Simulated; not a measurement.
# Stack of 1T-PtTe2 under In2S2, upper layer turned by 180° in a perpendicular field, part 2 of 2

What dipole does a perpendicular field induce in the stack of 1T-PtTe2 under In2S2, upper layer turned by 180°, and does the gap follow? A positive field points along +c.

Plane-wave DFT, PBE-D3(BJ), built-in PAW.

So far. Step 2 (Relaxation): The lattice constant a goes from 3.960 to 3.934 Å.

## Step 3: Single point, field 0, start network

A sawtooth potential applies the field, turning back in the middle of the vacuum. With the dipole correction the typed value is the field outside the slab. The induced dipole is small, so the SCF threshold is tight.

The cell differs from the one that the last finished run ended in (c 52.211 → 28.990 Å).

File input.yaml:

```yaml
crystal:
  lattice:
    - [3.9344782408, 0.0, 0.0]
    - [-1.9672391204, 3.4073581071, 0.0]
    - [0.0, 0.0, 28.9903532343]
  atoms:
    - { symbol: Te, position: [0.6666666667, 0.3333333333, 0.3104480972] }
    - { symbol: Pt, position: [0.0, 0.0, 0.3598338846] }
    - { symbol: Te, position: [0.3333333333, 0.6666666667, 0.4087672428] }
    - { symbol: S, position: [0.0, 0.0, 0.5127325325] }
    - { symbol: In, position: [0.3333333333, 0.6666666667, 0.5528794975] }
    - { symbol: In, position: [0.3333333333, 0.6666666667, 0.6496686576] }
    - { symbol: S, position: [0.0, 0.0, 0.6895519028] }
kpoints:
  mp_grid: { grid: [12, 12, 1] }
  band_path:
    path: [[0, 0, 0], [0.5, 0, 0], [0.33333333, 0.33333333, 0], [0, 0, 0]]
    npoints: 16
hamiltonian:
  xc: pbe
  dispersion: d3bj
scf:
  occupations: { method: fermi_dirac, width: 0.02585 }
  convergence: { dr2_threshold: 1.0e-10 }
efield:
  axis: 3
  dipole_correction: true
  ramp_position: 0.97
  ramp_width: 0.06
  amplitude: 0
output:
  dos: { projected: true, e_range: [-6, 5] }
  write_potential: true
  write_density: true
  volumetric_format: npy
  elf: true
```

Launch:

```sh
$ dft run input.yaml --threads 4 --pin off --max-ram 8192MiB --backend cpu --events-out ev --progress --plain --runs-dir out
```

Numbers of over 12 decimals in the logs are rounded to 6 here.

The log of the run:

```text
[...]
Crystal: 7 atoms, lattice volume = 388.650 Å³
Basis set: ecut = 420 eV, 7693 PW (Γ)
Bands: 53, of which v1, the nominal top of the filled ones, is band 44 counted from 1 (43 counted from 0)
Symmetry: 6 space group operations
[...]
k-points: 19 of 144 (time reversal used)
[...]
SCF iter   1: F=—  HF=-39488.125164 eV  |F-HF|=—  |Δ(HF+E_count)|=         —  Δρ=2.09e-3  dr2=1.30e-1  ethr=1.77e-3  p=-0.065 e·Å  D=-3.05e-2 V/Å  ΔV_dip=0.88 eV  dr2_dipole=7.65e-2  V_vac-E_F(+/−)=5.19/4.31 eV  ⟨swp⟩=10.1  Hψ=4386  notcnv=0  defer=2
efield: sawtooth ramp at fractional position 0.9700 (set: `efield.ramp_position`, or a place that a band, a saddle search or an elastic batch's reference lends), width 0.0600; the density the first Hamiltonian is built on has a dipole p = -0.065 e·Å; the dipole correction subtracts the counter field D = -3.05e-2 V/Å, which shifts the + side's vacuum level by +0.88 eV against the − side's; the planar-averaged density in the ramp window peaks in size at 7.5e-6 e/Å³
[...]
SCF iter   2: F=—  HF=-39488.145204 eV  |F-HF|=—  |Δ(HF+E_count)|=   2.00e-2  Δρ=2.85e-3  dr2=4.17e-1  ethr=1.48e-4  p=0.045 e·Å  D=2.11e-2 V/Å  ΔV_dip=-0.61 eV  dr2_dipole=2.31e-1  V_vac-E_F(+/−)=4.17/4.78 eV  ⟨swp⟩=3.9  Hψ=1947  notcnv=0  defer=40
[...]
SCF iter  13: F=-39488.103852 eV  HF=-39488.103852 eV  |F-HF|=3.64e-11  |Δ(HF+E_count)|=  1.67e-10  Δρ=6.53e-8  dr2=3.54e-11  ethr=1.00e-12  p=-0.021 e·Å  D=-9.95e-3 V/Å  ΔV_dip=0.29 eV  dr2_dipole=1.41e-12  V_vac-E_F(+/−)=4.65/4.37 eV  ⟨swp⟩=13.5  Hψ=2869  notcnv=0
SCF 1 converged in 13 iterations: F = -39488.103852 eV  dr2 = 3.54e-11
[...]
NSCF: frozen V_eff on 49 k-points
efield: sawtooth ramp at fractional position 0.9700 (kept from the solve that this one continues, or follows in the run), width 0.0600; the density the first Hamiltonian is built on has a dipole p = -0.021 e·Å; the dipole correction subtracts the counter field D = -9.95e-3 V/Å, which shifts the + side's vacuum level by +0.29 eV against the − side's; the planar-averaged density in the ramp window peaks in size at 7.7e-7 e/Å³
[...]
SCF converged after 13 iterations
Free energy (F): -39488.103852 eV
[...]
Internal energy: -39488.103849 eV  (E = F + TS)
E sigma→0 (E₀):  -39488.103850 eV
Entropy (-TS):   -0.000003 eV (-0.000 meV/atom)
Fermi energy:    2.191771 eV
Dipole field:    D = -0.009944 V/Å  (p = -0.021359 e·Å, saw-weighted, corrected)
Work function:   Φ+ = 4.6533 eV   Φ− = 4.3650 eV
Levels:          The Fermi level and band energies are counted from a zero that moves with the ramp; work functions are not
[...]
--- Band table (eV; the first three rows and the last of 19) ---
  k-point 0: bands = [... 40 lower, 0.2851, 1.2576, 1.9697, 1.9697, 2.3909, 3.5111, 4.3119, 4.3119, ... 5 higher]
  k-point 1: bands = [... 40 lower, 0.3256, 1.3858, 1.7068, 1.9091, 2.6399, 3.7477, 3.8304, 4.1852, ... 5 higher]
  k-point 2: bands = [... 40 lower, 0.3627, 1.1974, 1.6214, 1.6784, 2.8026, 3.1752, 3.9769, 4.1957, ... 5 higher]
  k-point 18: bands = [... 40 lower, -0.5503, -0.5007, 0.1722, 0.2331, 2.7371, 2.8213, 3.3389, 3.9531, ... 5 higher]
```

It took 48 s on 4 threads of Intel Xeon at 2.50GHz (Skylake/Cascade Lake), shared host; peak memory 1.3 GiB.

Numbers from this step:

```
dipole along the normal            : -0.02136 e·Å
gap along the path                 : 0.4212 eV
smallest direct gap along the path : 0.4212 eV
step between the vacuum levels     : 0.2883 eV
ionisation energy, upper face      : 4.875 eV
electron affinity, upper face      : 4.454 eV
ionisation energy, lower face      : 4.587 eV
gap, the smaller of path and mesh  : 0.4212 eV
```

Running mean over a fixed 2.8 Å (it still follows the layers) of the planar mean; the ramp of the sawtooth is left out. Electron's electrostatic potential energy less the Fermi level against z:

| z (Å) | electron's electrostatic potential energy less the Fermi level (eV) |
| --- | --- |
| 4 | 4.36 |
| 5 | 4.36 |
| 6 | 4.28 |
| 7 | 3.16 |
| 8 | 1.20 |
| 9 | -3.26 |
| 10 | -6.61 |
| 11 | -6.45 |
| 12 | -2.55 |
| 13 | 0.695 |
| 14 | -1.10 |
| 15 | -4.92 |
| 16 | -5.68 |
| 17 | -3.43 |
| 18 | -3.58 |
| 19 | -5.89 |
| 20 | -4.20 |
| 21 | 0.560 |
| 22 | 4.05 |
| 23 | 4.62 |
| 24 | 4.65 |
| 25 | 4.65 |

The density of states has structure finer than the step of the table below, so its rows give means over 0.2 eV, whole bins alone (the curve runs from -6 to 2.19 eV). Peaks (eV: height): -4.29: 14.1, -3.55: 14.0, -3.30: 21.5, -3.22: 16.7, -1.84: 16.0, 0.67: 14.6, 1.55: 13.0.

Density of states against energy, zero at the Fermi level of the run, which the smearing sets inside the gap; means over each step:

| energy (eV) | density of states (states/eV a cell) |
| --- | --- |
| -5.8 | 1.97 |
| -5.6 | 3.83 |
| -5.4 | 7.92 |
| -5.2 | 6.39 |
| -5.0 | 5.92 |
| -4.8 | 3.33 |
| -4.6 | 7.30 |
| -4.4 | 3.90 |
| -4.2 | 9.44 |
| -4.0 | 5.78 |
| -3.8 | 8.02 |
| -3.6 | 7.68 |
| -3.4 | 10.3 |
| -3.2 | 10.7 |
| -3.0 | 4.98 |
| -2.8 | 4.27 |
| -2.6 | 4.21 |
| -2.4 | 2.43 |
| -2.2 | 4.44 |
| -2.0 | 5.49 |
| -1.8 | 6.07 |
| -1.6 | 2.64 |
| -1.4 | 2.26 |
| -1.2 | 2.13 |
| -1.0 | 2.17 |
| -0.8 | 2.14 |
| -0.6 | 1.99 |
| -0.4 | 0.932 |
| -0.2 | 0.258 |
| 0.0 | 0 |
| 0.2 | 0.0347 |
| 0.4 | 1.83 |
| 0.6 | 6.88 |
| 0.8 | 1.88 |
| 1.0 | 4.54 |
| 1.2 | 7.50 |
| 1.4 | 6.54 |
| 1.6 | 7.53 |
| 1.8 | 1.72 |
| 2.0 | 1.78 |

Projected DOS per atom over height of the atomic layer and energy from the Fermi level. Layers: Te Pt Te S In In S from below.

Ten even steps from '0' (0.00 states/eV) to '9' (4.25 states/eV), each cell a mean:
```
0000000
2120110
2121221
1010110
2120100
0000000
0000000
1010000
2010000
1110000
2121001
2221001
1101101
1212002
1914016
0305114
1702002
1512112
1312101
2620000
2830000
0110000
```
Columns: height of the atomic layer (Å) from 9 to 20.0 (not evenly spaced); rows upwards: energy from the Fermi level (eV) from -5.96 to 2.14.

The electronic bands at the labelled points (eV, zero at the Fermi level of the run, which the smearing sets inside the gap):

| point | band 41 | band 42 | band 43 | band 44 | band 45 | band 46 | band 47 | band 48 |
| --- | --- | --- | --- | --- | --- | --- | --- | --- |
| Γ | -1.91 | -0.93 | -0.22 | -0.22 | 0.20 | 1.32 | 2.12 | 2.12 |
| halfway | -1.90 | -1.48 | -0.95 | -0.91 | 0.52 | 1.14 | 1.52 | 1.69 |
| M | -3.02 | -2.64 | -2.29 | -2.05 | 0.54 | 0.86 | 1.47 | 1.75 |
| halfway | -3.04 | -2.63 | -1.98 | -1.91 | 0.69 | 1.06 | 1.21 | 1.42 |
| K | -2.74 | -2.69 | -2.02 | -1.96 | 0.55 | 0.63 | 1.15 | 1.76 |
| halfway | -1.95 | -1.69 | -1.54 | -0.72 | 0.65 | 1.06 | 1.42 | 1.82 |
| Γ | -1.91 | -0.93 | -0.22 | -0.22 | 0.20 | 1.32 | 2.12 | 2.12 |

Electrostatic potential energy in the ca plane at fractional y = 0.667, with atoms of Te and In within 0.2 Å of it. With pseudopotentials it is smooth inside the atoms' cores, unlike the true potential.

Ten even steps from '0' (-40 eV) to '9' (7 eV), each cell a mean:
```
99999999987788888999999999888999999999988899
99999999887788788999999999889999999999988899
99999999987888888999999999888999999999988999
99999999998899988777899999988778899887788999
99999999999999986555689999875224788742258999
99999999999999974999579999851001588400026899
99999999999999965999669999840000487300005899
99999999999999974898579999861001588510026899
99999999999999986555689999985335788753368999
99999999998889888878899999988888899887888999
```
Columns run along c (16.0 Å, from fractional 0.18 to 0.74 of the cell; values clipped at the 3rd and 97th percentile), rows up along a (3.9 Å). Atoms in or near the plane, at fractional coordinates: Te at (0.41, 0.33), In at (0.55, 0.33), In at (0.65, 0.33).

Valence density in the ca plane at fractional y = 0.667, with atoms of Te and In within 0.2 Å of it. It is the smooth field of the valence electrons, not physical close to the nuclei.

Values in units of 1e0 e/Å³, 6 rows by 16 columns, each cell a mean:
```
0.0 0.0 0.0 0.0 0.0 0.0 0.1 0.4 0.5 0.3 0.1 0.0 0.1 0.3 0.1 0.0
0.0 0.0 0.0 0.0 0.0 0.0 0.1 0.3 0.4 0.3 0.2 0.1 0.1 0.2 0.2 0.1
0.0 0.0 0.0 0.0 0.0 0.0 0.0 0.1 0.2 0.4 1.0 0.2 0.1 0.2 1.0 0.3
0.0 0.0 0.0 0.0 0.0 0.0 0.0 0.0 0.1 1.8 9.2 0.5 0.1 0.7 7.1 1.0
0.0 0.0 0.0 0.0 0.0 0.0 0.0 0.1 0.1 1.3 6.2 0.4 0.1 0.5 5.0 0.8
0.0 0.0 0.0 0.0 0.0 0.0 0.1 0.2 0.2 0.4 0.5 0.1 0.1 0.2 0.5 0.2
```
Columns run along c (16.0 Å, from fractional 0.06 to 0.61 of the cell), rows up along a (3.9 Å). Atoms in or near the plane, at fractional coordinates: Te at (0.41, 0.33), In at (0.55, 0.33).

ELF in the ca plane at fractional y = 0.667, with atoms of Te and In within 0.2 Å of it. It is the smooth field of the valence electrons, not physical close to the nuclei.

Ten even steps from '0' (0.00) to '9' (0.75), each cell a mean:
```
67887764334443210158887421111123578887521000
78887775443321000269997521000013689998531000
57877764334444310158886422111123478886421000
34566543346777862024653223455332235653210000
11222222356556896101222233476333222221000000
00000001355102699200122002365310022100000000
00000001354000599300131001365300022100000000
00000001355213698201122002365320122110000000
11233322356656895112322333476333323321000000
35666653346777751025664223454322346664210000
```
Columns run along c (16.0 Å, from fractional 0.26 to 0.81 of the cell), rows up along a (3.9 Å). Atoms in or near the plane, at fractional coordinates: Te at (0.41, 0.33), In at (0.55, 0.33), In at (0.65, 0.33).

The gap is 0.42 eV, with the valence edge 4.88 eV and the conduction edge 4.45 eV under the upper vacuum level. Spin-orbit coupling, left out in this run, matters for the bands of elements this heavy.

## Step 4: Atoms held, field 0.1 V/Å

Edit input.yaml of step 3 so:

```diff
@@ -27,7 +27,6 @@
   dipole_correction: true
-  ramp_position: 0.97
-  ramp_width: 0.06
-  amplitude: 0
+  ramp_position: 0.9569
+  ramp_width: 0.0749
+  amplitude: 0.1
 output:
-  dos: { projected: true, e_range: [-6, 5] }
   write_potential: true
@@ -35,2 +34 @@
   volumetric_format: npy
-  elf: true
```

The log of the run:

```text
[...]
Crystal: 7 atoms, lattice volume = 388.650 Å³
Basis set: ecut = 420 eV, 7693 PW (Γ)
Bands: 53, of which v1, the nominal top of the filled ones, is band 44 counted from 1 (43 counted from 0)
Symmetry: 6 space group operations
[...]
k-points: 19 of 144 (time reversal used)
[...]
k-point 0: bands = [... 40 lower, 0.2818, 1.2495, 1.9305, 1.9305, 2.4065, 3.5362, 4.2724, 4.2724, ... 5 higher]
  k-point 1: bands = [... 40 lower, 0.3371, 1.3581, 1.6768, 1.8699, 2.6583, 3.7097, 3.8547, 4.1457, ... 5 higher]
  k-point 2: bands = [... 40 lower, 0.3846, 1.1539, 1.5918, 1.6392, 2.7849, 3.1794, 3.9373, 4.2217, ... 5 higher]
  k-point 18: bands = [... 40 lower, -0.5700, -0.4818, 0.1297, 0.2026, 2.7099, 2.7814, 3.3539, 3.9781, ... 5 higher]
[key lines of the parts left out:]
SCF converged after 16 iterations
Free energy (F): -39488.106378 eV
Fermi energy:    2.175381 eV
Dipole field:    D = 0.033463 V/Å  (p = 0.071873 e·Å, saw-weighted, corrected)
```

Wall time 49 s (4 threads); peak memory 1.1 GiB; 3.1 min of CPU time.

The dipole is 0.0719 e·Å, 0.0932 e·Å from its value without field, and the gap 0.476 eV.

## Step 5: Single point, field -0.1 V/Å

Edit input.yaml of step 4 so:

```diff
@@ -29,3 +29,3 @@
   ramp_width: 0.0749
-  amplitude: 0.1
+  amplitude: -0.1
 output:
```

The log of the run:

```text
[...]
Crystal: 7 atoms, lattice volume = 388.650 Å³
Basis set: ecut = 420 eV, 7693 PW (Γ)
Bands: 53, of which v1, the nominal top of the filled ones, is band 44 counted from 1 (43 counted from 0)
Symmetry: 6 space group operations
[...]
k-points: 19 of 144 (time reversal used)
[...]
k-point 0: bands = [... 40 lower, 0.2906, 1.2686, 2.0101, 2.0101, 2.3788, 3.4895, 4.3526, 4.3526, ... 5 higher]
  k-point 1: bands = [... 40 lower, 0.3166, 1.4145, 1.7391, 1.9495, 2.6250, 3.7811, 3.8154, 4.2259, ... 5 higher]
  k-point 2: bands = [... 40 lower, 0.3432, 1.2419, 1.6531, 1.7187, 2.8172, 3.1785, 4.0177, 4.1728, ... 5 higher]
  k-point 18: bands = [... 40 lower, -0.5263, -0.5173, 0.2159, 0.2659, 2.7638, 2.8623, 3.3286, 3.9315, ... 5 higher]
[key lines of the parts left out:]
SCF converged after 16 iterations
Free energy (F): -39488.110653 eV
Fermi energy:    2.206592 eV
Dipole field:    D = -0.053395 V/Å  (p = -0.114683 e·Å, saw-weighted, corrected)
```

Elapsed: 50 s, on 4 threads; peak memory 1.1 GiB; 3.2 min of CPU time.

The dipole is -0.115 e·Å, -0.0933 e·Å from its value without field, and the gap 0.369 eV.

## Step 6: Response, atoms held

This step: plane-wave DFT, PBE-D3(BJ), built-in PAW; response to a field along the normal, atoms held.

The dipoles give the slope, and the difference of two potentials shows where the field is screened.

Numbers from this step:

```yaml
equivalent_conductor_thickness_p_eps_0ae: 12.59 Å
distance_between_the_outer_atoms: 10.99 Å
```

Table of dipole of the cell by applied field:

| applied field (V/Å) | dipole of the cell (e·Å) |
| --- | --- |
| -0.1000 | -0.115 |
| 0.0000 | -0.0214 |
| 0.1000 | 0.0719 |

Local field over the applied field, running mean. From the potentials at -0.1 and 0.1 V/Å; running mean over 2.8 Å. Local field over applied field against z:

| z (Å) | local field over applied field |
| --- | --- |
| 5 | 0.985 |
| 6 | 0.918 |
| 7 | 0.697 |
| 8 | 0.382 |
| 9 | 0.114 |
| 10 | 0.0124 |
| 11 | 0.0129 |
| 12 | 0.0829 |
| 13 | 0.159 |
| 14 | 0.156 |
| 15 | 0.0961 |
| 16 | 0.0624 |
| 17 | 0.0744 |
| 18 | 0.0681 |
| 19 | 0.0787 |
| 20 | 0.215 |
| 21 | 0.517 |
| 22 | 0.817 |
| 23 | 0.968 |
| 24 | 0.996 |

The induced electron density oscillates, so the rows of the table below give means over windows of 1 Å about each position, cut where the curve ends. Its maxima inside the range that stand out by 2 % of the span (Å: e/Å³ per V/Å): 7.7: 0.00318, 11.0: 2.2e-4, 12.5: -7.9e-4, 14.2: 0.00140, 17.0: 7.2e-4, 18.8: 9.6e-4. Its minima: 10.0: -1.9e-4, 12.0: -9.3e-4, 12.9: -0.00105, 16.1: -7.9e-4, 18.0: -7.1e-4, 20.9: -0.00348.

Electrons, planar mean, per unit field. The induced electron density by z; means over each step:

z (Å), induced electron density (e/Å³ per V/Å) and a bar from the least value:
```
        5    0.00007 #################
        6    0.00041 ###################
        7    0.00181 ##########################
        8    0.00248 ##############################
        9    0.00075 ####################
       10   -0.00002 ################
       11    0.00004 #################
       12   -0.00072 ############
       13   -0.00078 ############
       14    0.00098 ######################
       15    0.00035 ##################
       16   -0.00046 ##############
       17    0.00038 ##################
       18   -0.00033 ###############
       19    0.00037 ##################
       20   -0.00117 ##########
       21   -0.00298 
       22   -0.00103 ###########
       23   -0.00015 ################
       24   -0.00002 ################
```

The smaller of the gaps on the path and on the k-mesh, counted as 0 under 0.03 eV. Table of gap by applied field:

| applied field (V/Å) | gap (eV) |
| --- | --- |
| -0.1000 | 0.369 |
| 0.0000 | 0.421 |
| 0.1000 | 0.476 |

By hand: between -0.1 and 0.1 V/Å the dipole changes by 0.1866 e·Å, a slope of 0.9328 e·Å²/V. A perfect conductor of thickness t has p = ε₀AEt, so t = 180.95 × 0.9328 / 13.406 = 12.59 Å (e/ε₀ = 180.95 V·Å, A in Å²).

The induced dipole is that of a conductor 12.59 Å thick.

## Step 7: What came out

```yaml
gap_without_field: 0.421 eV
ionisation_energy_upper_face: 4.88 eV
electron_affinity_upper_face: 4.45 eV
step_between_the_vacuum_levels: 0.288 eV
equivalent_conductor_thickness_atoms_held: 12.6 Å
```

What this shows: The induced dipole equals that of a perfect conductor 12.59 Å thick, while the outer atoms lie 10.99 Å apart; an out-of-plane ε follows only once a thickness t is chosen, by 1 − 1/ε = 12.59 Å / t. The two faces differ: the vacuum level above lies 0.29 eV higher than the one below. The gap goes from 0.42 eV to 0.37 eV at -0.1 V/Å. With the field reversed the gap is 0.48 eV at 0.1 V/Å. Semilocal functionals give gaps that are too small, and excitons are not included. Spin-orbit coupling is left out, which matters for the bands of elements this heavy.

[Logs are printed without paths, hosts, clocks, repeated set-up lines and the standing remarks that a program may print on its own settings, such as how far it seeks lower states.]

[Hosts, paths, dates, database ids (printed as entryN), source tags and the programs' standing remarks are cut or masked in the printed files.]

[Maps of the electrostatic potential energy from the program leave out the sawtooth potential of an applied field or a dipole correction, so their vacuum need not be flat; planar profiles and work functions include it.]

[The density of states shown here was stored with 400 of the rows of the run's finer table, so its peaks can read low, often by over a quarter, or be missed, and its means over a window can be off by a tenth or more.]
